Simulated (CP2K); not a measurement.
The F K edge of fluoroethylene carbonate was computed by TDDFT (CP2K XAS_TDP, aug-cc-pVDZ, TDA) at these levels: PBE, PBEh(45%) and PBEh(45%) + GW2X. The first three lines of F1 (bonded to C) with a strength over 0.0015, energy in eV and strength:

| run | first | second | third |
| --- | --- | --- | --- |
| 1 | 689.34 (0.036) | 690.70 (0.002) | 691.08 (0.005) |
| 2 | 662.13 (0.006) | 663.91 (0.006) | 664.18 (0.006) |
| 3 | 683.08 (0.036) | 684.43 (0.002) | 684.81 (0.005) |

Which run is which?

Run 1: PBEh(45%) + GW2X (45 % exact exchange). Run 2: PBE (0 % exact exchange). Run 3: PBEh(45%) (45 % exact exchange). Self-interaction lifts the core level, so the uncorrected lines rise with the share of exact exchange. The GW2X run keeps the spacings of its parent: 1.36 eV between the first two lines in run 1, 1.35 eV in run 3. Its shift is +6.26 eV, since the Kohn–Sham level at this share of exchange lies that far above the quasiparticle level.

What the underlying runs cost (CP2K, core-level spectrum, C3H3FO3, 10 atoms, basis aug-cc-pVDZ), all on 2 threads of Arm Neoverse V2, shared host:

| level | runs | wall time |
| --- | --- | --- |
| PBEh(45%), all-electron | 2 | 21 to 64 s each |
| PBE, all-electron | 1 | 44 s |

[Hosts, paths, dates, database ids (printed as entryN), source tags and the programs' standing remarks are cut or masked in the printed files.]
